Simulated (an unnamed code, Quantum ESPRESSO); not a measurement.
## WS2 (Tungstenite): modes at Γ and the response to a field

Which modes does WS2 (Tungstenite) have at the zone centre?

Main program and level: Quantum ESPRESSO 7.5; DFT LDA, scalar-relativistic, plane waves, PseudoDojo norm-conserving pseudopotentials.

The database entry behind the starting cell differs from later determinations by our own check (an axis about 1.4 % long against later determinations), so it need not match the best structure at ambient conditions.

## Step 1: The structure

Symmetry: P6_3/mmc, No. 194, hexagonal system. Conventional cell: a = 3.180 Å, b = 3.180 Å, c = 12.500 Å, α = 90.00°, β = 90.00°, γ = 120.00°. Nearest to W lie 6 S at 2.41 Å. S has 3 W at 2.41 Å nearest. Farther neighbours and most contacts between anions are not listed.

## Step 2: A probe with smearing

Before anything dear is run, a loose run with smearing shows whether this is a metal and how far the cell is from rest.

probe.in

```
&control
   calculation = 'scf'
   prefix = 'x'
   outdir = './tmp'
   pseudo_dir = './pseudo'
   tprnfor = .true.
   tstress = .true.
   verbosity = 'high'
/
&system
   ibrav = 4
   celldm(1) = 6.00932908
   celldm(3) = 3.93081761
   nat = 6
   ntyp = 2
   ecutwfc = 58.0
   occupations = 'smearing'
   smearing = 'gaussian'
   degauss = 0.01
/
&electrons
   conv_thr = 1.0d-07
   mixing_beta = 0.7
   electron_maxstep = 100
/
ATOMIC_SPECIES
 W     183.8400  W.upf
 S      32.0600  S.upf
ATOMIC_POSITIONS crystal
 W      0.333333330   0.666666670   0.250000000
 W      0.666666670   0.333333330   0.750000000
 S      0.333333330   0.666666670   0.625000000
 S      0.666666670   0.333333330   0.125000000
 S      0.333333330   0.666666670   0.875000000
 S      0.666666670   0.333333330   0.375000000
K_POINTS automatic
 6 6 2 0 0 0
```

Command:

```console
$ OMP_NUM_THREADS=1 mpirun -n 16 pw.x -nk 8 -in probe.in > probe.out
```

What it wrote:

```text
[banners, grids, parts of the stress and lines that vanish by symmetry left out]
Program PWSCF v.7.5
     Parallelization info
     --------------------
[...]
kinetic-energy cutoff     =      58.0000  Ry
     charge density cutoff     =     232.0000  Ry
     scf convergence threshold =      1.0E-07
[...]
Exchange-correlation= SLA  PW   NOGX NOGC
                           (   1   4   0   0   0   0   0)
[...]
24 Sym. Ops., with inversion, found (12 have fractional translation)
[...]
(     0          1          0      )
                  (     0          0          1      )
[...]
(  0.0000000  1.0000000  0.0000000 )
                  (  0.0000000  0.0000000  1.0000000 )
[...]
(     0         -1          0      )       (  0.0000000 )
[...]
number of k points=    14  Gaussian smearing, width (Ry)=  0.0100
[...]
c_bands:  1 eigenvalues not converged
[...]
End of self-consistent calculation
[...]
the Fermi energy is    11.4577 ev
!    total energy              =    -392.56640115 Ry
[...]
convergence has been achieved in  10 iterations
[...]
atom    1 type  1   force =    -0.00000000   -0.00000000    0.00000000
     atom    2 type  1   force =     0.00000000    0.00000000    0.00000000
     atom    3 type  2   force =     0.00000000   -0.00000000    0.01481563
     atom    4 type  2   force =    -0.00000000   -0.00000000    0.01481563
     atom    5 type  2   force =     0.00000000   -0.00000000   -0.01481563
     atom    6 type  2   force =     0.00000000    0.00000000   -0.01481563
[...]
Total force =     0.029631     Total SCF correction =     0.000498
[...]
total   stress  (Ry/bohr**3)                   (kbar)     P=      -61.09
[...]
XML data file, charge density, pseudopotentials, collected wavefunctions

   JOB DONE.
```

Wall time 9 s (16 MPI ranks of Arm Neoverse N1, shared host); 2.3 min of CPU time.

Read from the output:

| Item | Value |
| --- | --- |
| volume per atom | 18.24 Å³ |
| pressure | -6.109 GPa |
| gap on the k-mesh | 0.9756 eV |

A gap of 0.98 eV opens on this mesh, so the crystal is taken as an insulator; the start stands at -6.1 GPa.

## Step 3: Relaxing the cell and atoms

The harmonic expansion starts where the forces on the atoms vanish, and stress shifts the frequencies, so cell and atoms are relaxed with tight thresholds.

relax.in

```
&control
   calculation = 'vc-relax'
   prefix = 'x'
   outdir = './tmp'
   pseudo_dir = './pseudo'
   tprnfor = .true.
   tstress = .true.
   forc_conv_thr = 2.0d-05
   etot_conv_thr = 1.0d-07
   nstep = 40
/
&system
   ibrav = 4
   celldm(1) = 6.00932908
   celldm(3) = 3.93081761
   nat = 6
   ntyp = 2
   ecutwfc = 58.0
   occupations = 'fixed'
   nbnd = 28
/
&electrons
   conv_thr = 1.0d-11
   mixing_beta = 0.7
   electron_maxstep = 100
/
&ions
/
&cell
   press_conv_thr = 0.2
/
ATOMIC_SPECIES
 W     183.8400  W.upf
 S      32.0600  S.upf
ATOMIC_POSITIONS crystal
 W      0.333333330   0.666666670   0.250000000
 W      0.666666670   0.333333330   0.750000000
 S      0.333333330   0.666666670   0.625000000
 S      0.666666670   0.333333330   0.125000000
 S      0.333333330   0.666666670   0.875000000
 S      0.666666670   0.333333330   0.375000000
K_POINTS automatic
 9 9 2 0 0 0
```

Command:

```console
$ OMP_NUM_THREADS=1 mpirun -n 16 pw.x -nk 16 -in relax.in > relax.out
```

What it wrote:

```text
[banners, grids, parts of the stress and lines that vanish by symmetry left out]
[banner, memory and clock lines left out]
Program PWSCF v.7.5

[...]
kinetic-energy cutoff     =      58.0000  Ry
     charge density cutoff     =     232.0000  Ry
     scf convergence threshold =      1.0E-11
[...]
energy convergence thresh.=      1.0E-07
     force convergence thresh. =      2.0E-05
     press convergence thresh. =      2.0E-01
     Exchange-correlation= SLA  PW   NOGX NOGC
                           (   1   4   0   0   0   0   0)
[...]
24 Sym. Ops., with inversion, found (12 have fractional translation)
[...]
number of k points=    24
[...]
c_bands:  1 eigenvalues not converged
[...]
c_bands:  1 eigenvalues not converged
[...]
End of self-consistent calculation
[...]
highest occupied, lowest unoccupied level (ev):    10.9870   12.0603
!    total energy              =    -392.56666390 Ry
[...]
convergence has been achieved in  14 iterations
[...]
atom    1 type  1   force =     0.00000000   -0.00000000    0.00000000
     atom    2 type  1   force =    -0.00000000   -0.00000000   -0.00000000
     atom    3 type  2   force =     0.00000000    0.00000000    0.01495655
     atom    4 type  2   force =     0.00000000   -0.00000000    0.01495655
     atom    5 type  2   force =     0.00000000    0.00000000   -0.01495655
     atom    6 type  2   force =    -0.00000000   -0.00000000   -0.01495655
     Total force =     0.029913     Total SCF correction =     0.000005
[...]
total   stress  (Ry/bohr**3)                   (kbar)     P=      -61.26
[...]
number of bfgs steps    =   0
[...]
CELL_PARAMETERS (alat=  6.00932908)
[...]
ATOMIC_POSITIONS (crystal)
W                0.3333333300        0.6666666700        0.2500000000
W                0.6666666700        0.3333333300        0.7500000000
S                0.3333333300        0.6666666700        0.6256331734
S                0.6666666700        0.3333333300        0.1256331734
[...]
New effective cutoffs (rho, wfc):  237.30   59.35
[...]
End of self-consistent calculation
[...]
highest occupied, lowest unoccupied level (ev):    11.5358   12.6013
!    total energy              =    -392.57207059 Ry
[...]
convergence has been achieved in  17 iterations
[...]
atom    1 type  1   force =     0.00000000    0.00000000   -0.00000000
     atom    2 type  1   force =     0.00000000    0.00000000   -0.00000000
     atom    3 type  2   force =     0.00000000   -0.00000000   -0.01161640
     atom    4 type  2   force =    -0.00000000    0.00000000   -0.01161640
     atom    5 type  2   force =     0.00000000   -0.00000000    0.01161640
     atom    6 type  2   force =    -0.00000000    0.00000000    0.01161640
     Total force =     0.023233     Total SCF correction =     0.000004
[...]
total   stress  (Ry/bohr**3)                   (kbar)     P=       -2.01
[...]
number of bfgs steps    =   1
[...]
CELL_PARAMETERS (alat=  6.00932908)
[...]
ATOMIC_POSITIONS (crystal)
[...]
New effective cutoffs (rho, wfc):  238.63   59.69
[...]
End of self-consistent calculation
[...]
highest occupied, lowest unoccupied level (ev):    11.5524   12.6312
!    total energy              =    -392.57280476 Ry
[...]
convergence has been achieved in  12 iterations
[...]
number of bfgs steps    =   8
[...]
highest occupied, lowest unoccupied level (ev):    12.1708   13.1157
!    total energy              =    -392.57394562 Ry
[...]
convergence has been achieved in  13 iterations
[...]
Total force =     0.002429     Total SCF correction =     0.000004
[...]
total   stress  (Ry/bohr**3)                   (kbar)     P=        0.42
[...]
number of bfgs steps    =   9
[...]
highest occupied, lowest unoccupied level (ev):    12.1501   13.0976
!    total energy              =    -392.57395942 Ry
[...]
convergence has been achieved in  10 iterations
[...]
Total force =     0.001497     Total SCF correction =     0.000002
[...]
total   stress  (Ry/bohr**3)                   (kbar)     P=       -0.04
[...]
number of bfgs steps    =  10
[...]
New effective cutoffs (rho, wfc):  245.75   61.58
[...]
highest occupied, lowest unoccupied level (ev):    12.1360   13.0851
!    total energy              =    -392.57396483 Ry
[...]
convergence has been achieved in  10 iterations
[...]
Total force =     0.000020     Total SCF correction =     0.000002
[...]
total   stress  (Ry/bohr**3)                   (kbar)     P=        0.02
[...]
number of bfgs steps    =  11
[...]
CELL_PARAMETERS (alat=  6.00932908)
[...]
ATOMIC_POSITIONS (crystal)
[...]
New effective cutoffs (rho, wfc):  245.74   61.58
[...]
End of self-consistent calculation
[...]
highest occupied, lowest unoccupied level (ev):    12.1353   13.0846
!    total energy              =    -392.57396483 Ry
[...]
convergence has been achieved in   7 iterations
[...]
atom    5 type  2   force =     0.00000000    0.00000000    0.00000018
     atom    6 type  2   force =     0.00000000   -0.00000000    0.00000018
     Total force =     0.000000     Total SCF correction =     0.000000
[...]
total   stress  (Ry/bohr**3)                   (kbar)     P=       -0.00
[...]
bfgs converged in  13 scf cycles and  12 bfgs steps
[...]
End of BFGS Geometry Optimization
     Final enthalpy           =    -392.5739648323 Ry
     File ./tmp/x.bfgs deleted, as requested
[...]
CELL_PARAMETERS (alat=  6.00932908)
[...]
ATOMIC_POSITIONS (crystal)
[...]
S                0.3333333300        0.6666666700        0.8787517689
S                0.6666666700        0.3333333300        0.3787517689
[...]
Final scf calculation at the relaxed structure.
[...]
kinetic-energy cutoff     =      58.0000  Ry
     charge density cutoff     =     232.0000  Ry
     scf convergence threshold =      1.0E-13
[...]
press convergence thresh. =      2.0E-01
     Exchange-correlation= SLA  PW   NOGX NOGC
                           (   1   4   0   0   0   0   0)
[...]
24 Sym. Ops., with inversion, found (12 have fractional translation)
[...]
number of k points=    24
[...]
c_bands:  1 eigenvalues not converged
     c_bands:  2 eigenvalues not converged
[...]
End of self-consistent calculation
[...]
highest occupied, lowest unoccupied level (ev):    12.1354   13.0845
!    total energy              =    -392.57336027 Ry
[...]
convergence has been achieved in  22 iterations
[...]
atom    1 type  1   force =     0.00000000    0.00000000    0.00000000
     atom    2 type  1   force =    -0.00000000   -0.00000000   -0.00000000
     atom    3 type  2   force =     0.00000000    0.00000000   -0.00001553
     atom    4 type  2   force =    -0.00000000   -0.00000000   -0.00001553
     atom    5 type  2   force =     0.00000000    0.00000000    0.00001553
     atom    6 type  2   force =    -0.00000000   -0.00000000    0.00001553
     Total force =     0.000031     Total SCF correction =     0.000000
[...]
total   stress  (Ry/bohr**3)                   (kbar)     P=       -1.27
[...]
XML data file, charge density, pseudopotentials, collected wavefunctions
```

The job ended after 3.8 min (16 MPI ranks; 60 min of CPU time).

Relaxation path:

```
step  energy less that of the first step (eV)  largest force (eV/Å)  pressure (GPa)  volume (Å³)
   1                                   0.0000                0.3845           -6.13       109.47
   2                                  -0.0736                0.2987           -0.20       106.09
   3                                  -0.0836                0.1921           -0.19       105.68
   4                                  -0.0887                0.0805           -0.13       105.16
   5                                  -0.0897                0.0439           -0.13       104.91
   6                                  -0.0911                0.0129           -0.11       104.57
   7                                  -0.0927                0.0084           -0.10       104.19
   8                                  -0.0949                0.0247           -0.07       103.71
   9                                  -0.0974                0.0350           -0.03       103.07
  10                                  -0.0991                0.0312            0.04       102.24
  11                                  -0.0993                0.0192            0.00       102.38
  12                                  -0.0993                0.0003            0.00       102.49
  13                                  -0.0993                0.0000            0.00       102.49
  14                                  -0.0911                0.0004           -0.13       102.49
```

```
conventional cell, symmetrised  before   after  change
                         a (Å)   3.180   3.124  -1.8 %
                         b (Å)   3.180   3.124  -1.8 %
                         c (Å)  12.500  12.127  -3.0 %
              volume (Å³/atom)   18.24   17.08  -6.4 %
```

The atoms that moved most (Å, as changes of fractional coordinates times the final cell):

```
atom     dx     dy      dz  length
  S6  0.000  0.000   0.045   0.045
  S4  0.000  0.000  -0.045   0.045
  S5  0.000  0.000   0.045   0.045
  S3  0.000  0.000  -0.045   0.045
```

Final coordinates:

```
W S
1.0
     3.12393    0.00000    0.00000
    -1.56196    2.70540    0.00000
     0.00000    0.00000   12.12712
W S
2 4
Direct
  0.33333 0.66667 0.25000
  0.66667 0.33333 0.75000
  0.33333 0.66667 0.62125
  0.66667 0.33333 0.12125
  0.33333 0.66667 0.87875
  0.66667 0.33333 0.37875
```

The last row of the table of steps is pw.x's closing run on a basis chosen anew for the final cell, so its energy can jump.

Read from the output:

* volume per atom: 17.08 Å³
* pressure: -0.1273 GPa
* gap on the k-mesh: 0.9491 eV

The volume changes by -6.4 % from the cell with which this run began.

## Step 4: Self-consistent run for the response

The response is built on this ground state, so it is converged far tighter than an energy would need. With a gap, occupations are fixed, which also allows the response to an electric field.

scf.in

```
&control
   calculation = 'scf'
   prefix = 'x'
   outdir = './tmp'
   pseudo_dir = './pseudo'
   tprnfor = .true.
   tstress = .true.
/
&system
   ibrav = 4
   celldm(1) = 5.9033697
   celldm(3) = 3.88201063
   nat = 6
   ntyp = 2
   ecutwfc = 58.0
   occupations = 'fixed'
   nbnd = 28
/
&electrons
   conv_thr = 1.0d-12
   mixing_beta = 0.7
   electron_maxstep = 100
/
ATOMIC_SPECIES
 W     183.8400  W.upf
 S      32.0600  S.upf
ATOMIC_POSITIONS crystal
 W      0.333333333   0.666666667   0.250000000
 W      0.666666667   0.333333333   0.750000000
 S      0.333333333   0.666666667   0.621248231
 S      0.666666667   0.333333333   0.121248231
 S      0.333333333   0.666666667   0.878751769
 S      0.666666667   0.333333333   0.378751769
K_POINTS automatic
 9 9 2 0 0 0
```

Command:

```console
$ OMP_NUM_THREADS=1 mpirun -n 16 pw.x -nk 16 -in scf.in > scf.out
```

What it wrote:

```text
[banners, grids, parts of the stress and lines that vanish by symmetry left out]
[banner, memory and clock lines left out]
Program PWSCF v.7.5

[...]
kinetic-energy cutoff     =      58.0000  Ry
     charge density cutoff     =     232.0000  Ry
     scf convergence threshold =      1.0E-12
[...]
Exchange-correlation= SLA  PW   NOGX NOGC
                           (   1   4   0   0   0   0   0)
[...]
24 Sym. Ops., with inversion, found (12 have fractional translation)
[...]
number of k points=    24
[...]
End of self-consistent calculation
[...]
highest occupied, lowest unoccupied level (ev):    12.1354   13.0845
!    total energy              =    -392.57336027 Ry
[...]
convergence has been achieved in  14 iterations
[...]
atom    1 type  1   force =     0.00000000   -0.00000000   -0.00000000
     atom    2 type  1   force =     0.00000000    0.00000000   -0.00000000
     atom    3 type  2   force =     0.00000000    0.00000000   -0.00001546
     atom    4 type  2   force =     0.00000000   -0.00000000   -0.00001546
     atom    5 type  2   force =     0.00000000    0.00000000    0.00001546
     atom    6 type  2   force =     0.00000000   -0.00000000    0.00001546
     Total force =     0.000031     Total SCF correction =     0.000002
[...]
total   stress  (Ry/bohr**3)                   (kbar)     P=       -1.27
[...]
XML data file, charge density, pseudopotentials, collected wavefunctions
```

Run time: 19 s. Hardware: 16 MPI ranks.

The cell stands at -0.13 GPa, close enough for phonons.

[end of part 1 of 4]

[Host names and launcher messages were left out of these logs when they were recorded.]

[Logs are printed without paths, hosts, clocks, repeated set-up lines and the standing remarks that a program may print on its own settings, such as how far it seeks lower states.]

[Hosts, paths, dates, database ids (printed as entryN), source tags and the programs' standing remarks are cut or masked in the printed files.]
